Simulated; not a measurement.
# Minibands of MoSe2/WSe2 superlattices, part 3 of 3

Aim: gap, minibands and decay constants of MoSe2/WSe2 superlattices of several periods. The crystals are MoSe2 3R layers and WSe2 3R layers, on a common net of side 3.3 Å (+0.0 % and +0.0 % against typed lattice constants near PBE's). Layer spacings come from each crystal relaxed along the normal on that net, and the joins take the mean spacing. The stacks are then relaxed. The first steps treat the bulk crystals alone.

PBE+D3(BJ) DFT, plane waves, PAW files (the session's first sound run).

So far, gap on path (eV): step 3 (band edges, crystal MoSe2 3R layers) 0.727; step 7 (band edges of the superlattice, atomic layers of each crystal 3×3) 0.793; step 10 (band edges of the superlattice, atomic layers of each crystal 6×6) 0.773; step 13 (band edges of the superlattice, atomic layers of each crystal 9×9) 0.748; step 16 (band edges of the superlattice, atomic layers of each crystal 12×12) 0.725.

The structure was built from a prototype and need not be the compound's stable phase.

**17. Minibands and complex bands along the stacking, atomic layers of each crystal 12×12 (continued)**

Lower lead, k parallel (0, 0); values up to 0.3555 1/Å, a degenerate pair printed once or twice; energies at which all values exceed this have no row. Im kz of the slowest decaying states against energy, zero at the highest filled level on the SCF mesh:

| energy (eV) | decay 1 (Å⁻¹) | decay 2 (Å⁻¹) |
| --- | --- | --- |
| -1.50 | - | - |
| -1.40 | 0.0068 | - |
| -1.30 | - | - |
| -1.25 | - | - |
| -1.15 | 0.0322 | - |
| -1.05 | 0.0418 | - |
| -0.95 | 0.0407 | - |
| -0.90 | 0.0354 | - |
| -0.80 | - | - |
| -0.70 | 0.0185 | - |
| -0.60 | - | - |
| -0.55 | - | - |
| -0.45 | - | - |
| -0.35 | - | - |
| -0.25 | - | - |
| -0.20 | 0.00163 | - |
| -0.10 | - | - |
| 0.00 | 0.00691 | - |
| 0.10 | 0.235 | - |
| 0.15 | 0.294 | - |
| 2.20 | 0.247 | 0.247 |
| 2.30 | 0.189 | - |

**18. Relaxation, stack MoSe2 15 / WSe2 15, atomic layers of each crystal 15×15**

This step: PBE+D3(BJ) DFT, plane waves, PAW files.

System of this step: MoSe2 (15) / WSe2 (15). The cell holds 30 atoms: 20 Se, 5 Mo and 5 W. Its edges and angles: a = 3.300 Å, b = 3.300 Å, c = 63.390 Å, α = 88.5°, β = 91.5°, γ = 120.0°. Regions: 0: MoSe2, 15 atoms (10 Se and 5 Mo); 1: WSe2, 15 atoms (10 Se and 5 W). The structure's axis is c.

The input, input.yaml:

```yaml
crystal:
  lattice:
    - [3.3, 0.0, 0.0]
    - [-1.65, 2.8578838325, 0.0]
    - [-1.65, 0.9526279442, 63.3616932708]
  atoms:
    - { symbol: Se, position: [0.3333333333, 0.6666666667, 0.0] }
    - { symbol: Mo, position: [0.0087514513, -0.0087514513, 0.0262543539] }
    - { symbol: Se, position: [0.3508481101, 0.6491518899, 0.0525443304] }
    - { symbol: Se, position: [0.0331943772, -0.0331943772, 0.0995831317] }
    - { symbol: Mo, position: [0.7086124952, 0.2913875048, 0.1258374856] }
    - { symbol: Se, position: [0.050709154, -0.050709154, 0.152127462] }
    - { symbol: Se, position: [0.7330554211, 0.2669445789, 0.1991662633] }
    - { symbol: Mo, position: [0.4084735391, 0.5915264609, 0.2254206172] }
[... 18 atom lines left out ...]
    - { symbol: Se, position: [0.9507657792, 0.0492342208, 0.8522973375] }
    - { symbol: Se, position: [0.6332767082, 0.3667232918, 0.8998301245] }
    - { symbol: W, position: [0.3087522647, -0.3087522647, 0.9262567941] }
    - { symbol: Se, position: [0.6509047353, 0.3490952647, 0.9527142058] }
kpoints:
  mp_grid: { grid: [8, 8, 2] }
scf:
  occupations: { method: fixed }
  max_iter: 120
hamiltonian:
  xc: pbe
  dispersion: d3bj
output:
  eigenvalues: false
  forces: true
relax:
  f_tol: 0.02
  max_steps: 40
```

Run with:

```sh
> dft run input.yaml --threads 8 --pin off --max-ram 20480MiB --backend cpu --events-out ev --progress --plain --runs-dir out
```

Elapsed: 2.8 min, on 8 threads of Arm Neoverse V2, shared host; peak memory 8.5 GiB; 22 min of CPU time.

The largest force component on a free atom ends at 0.0043 eV/Å.

**19. Band edges of the superlattice, atomic layers of each crystal 15×15**

This step: PBE DFT, plane waves, PAW files.

input.yaml: that of step 18 with these lines changed.

```diff
@@ -38,2 +38,3 @@
   mp_grid: { grid: [8, 8, 2] }
+  band_path: { path: [VBM, CBM], npoints: 24 }
 scf:
@@ -43,8 +44,6 @@
   xc: pbe
-  dispersion: d3bj
 output:
-  eigenvalues: false
-  forces: true
-relax:
-  f_tol: 0.02
-  max_steps: 40
+  eigenvalues: true
+  write_potential: true
+  write_density: true
+  volumetric_format: npy
```

Wall time 29 min (8 threads); peak memory 11 GiB.

The searched edges give 0.708 eV, under the 0.798 eV of the mesh, which misses an edge.

For the gap on path, step 7 gave 0.793 eV; this run, with 30 atoms and atomic layers of each crystal 15×15, gives 0.708 eV.

**20. Minibands and complex bands along the stacking, atomic layers of each crystal 15×15**

This step: PBE DFT, plane waves, PAW files; complex bands by layer matching along the plane's normal.

input.yaml: that of step 19 with these lines changed.

```diff
@@ -38,3 +38,2 @@
   mp_grid: { grid: [8, 8, 2] }
-  band_path: { path: [VBM, CBM], npoints: 24 }
 scf:
@@ -46,4 +45,6 @@
   eigenvalues: true
-  write_potential: true
-  write_density: true
-  volumetric_format: npy
+  transmission:
+    leads: [[0, 0]]
+    kpoints: [[0.0, 0.0], [0.5, 0.0]]
+    e_range: [-1.5, 2.3]
+    de: 0.05
```

Wall time 2.8 min (8 threads); peak memory 8.9 GiB.

**21. A repeat with changed settings**

This step: PBE DFT, plane waves, PAW files; complex bands by layer matching along the plane's normal; changed: output.transmission.e_range = [-0.5, 0.5], output.transmission.de = 0.05.

This run repeats an earlier one, its twin (the minibands run), with one setting changed (output.transmission.e_range; files written aside). It is meant to test what the energy window and step decide.

input.yaml: that of step 20 with these lines changed.

```diff
@@ -48,3 +48,3 @@
     kpoints: [[0.0, 0.0], [0.5, 0.0]]
-    e_range: [-1.5, 2.3]
+    e_range: [-0.5, 0.5]
     de: 0.05
```

Run time: 2.7 min. Hardware: 8 threads; peak memory 8.9 GiB; 21 min of CPU time.

Lower lead, k parallel (0, 0); values up to 0.2844 1/Å, a degenerate pair printed once or twice; energies at which all values exceed this have no row. Table of Im kz of the slowest decaying states by energy, zero at the highest filled level on the SCF mesh:

| energy (eV) | Im kz of the slowest decaying states (Å⁻¹) |
| --- | --- |
| -0.500 | - |
| -0.450 | - |
| -0.400 | 0.00571 |
| -0.350 | - |
| -0.300 | - |
| -0.250 | - |
| -0.200 | 0.00627 |
| -0.150 | - |
| -0.100 | - |
| -0.050 | 0.0342 |
| 0.000 | 0.0117 |
| 0.050 | 0.177 |
| 0.100 | 0.240 |

Lower lead, k parallel (0, 0). Table of Re kz of states that move upwards, channel 1 by energy, zero at the highest filled level on the SCF mesh:

| energy (eV) | Re kz of states that move upwards, channel 1 (Å⁻¹) |
| --- | --- |
| -0.500 | 0.0172 |
| -0.450 | 0.0366 |
| -0.400 | - |
| -0.350 | -0.0255 |
| -0.300 | -0.00213 |
| -0.250 | 0.0241 |
| -0.200 | - |
| -0.150 | -0.00995 |
| -0.100 | 0.0398 |
| -0.050 | - |
| 0.000 | - |
| 0.050 | - |
| 0.100 | - |

**22. Results**

```yaml
gap_3_3_layers: 0.793 eV
gap_6_6_layers: 0.773 eV
gap_9_9_layers: 0.748 eV
gap_12_12_layers: 0.725 eV
gap_15_15_layers: 0.708 eV
least_decay_at_plus_0p45_ev_listed_points_3_3_layers: 0.182 Å⁻¹
least_decay_at_plus_0p45_ev_listed_points_6_6_layers: 0.180 Å⁻¹
least_decay_at_plus_0p40_ev_listed_points_9_9_layers: 0.189 Å⁻¹
```

The gap is smallest for 15+15 layers and largest for 3+3, a spread of 0.085 eV (0.708 to 0.793 eV). Both layers differ between these two. A semilocal functional narrows gaps.

[Logs are printed without paths, hosts, clocks, repeated set-up lines and the standing remarks that a program may print on its own settings, such as how far it seeks lower states.]

[Hosts, paths, dates, database ids (printed as entryN), source tags and the programs' standing remarks are cut or masked in the printed files.]
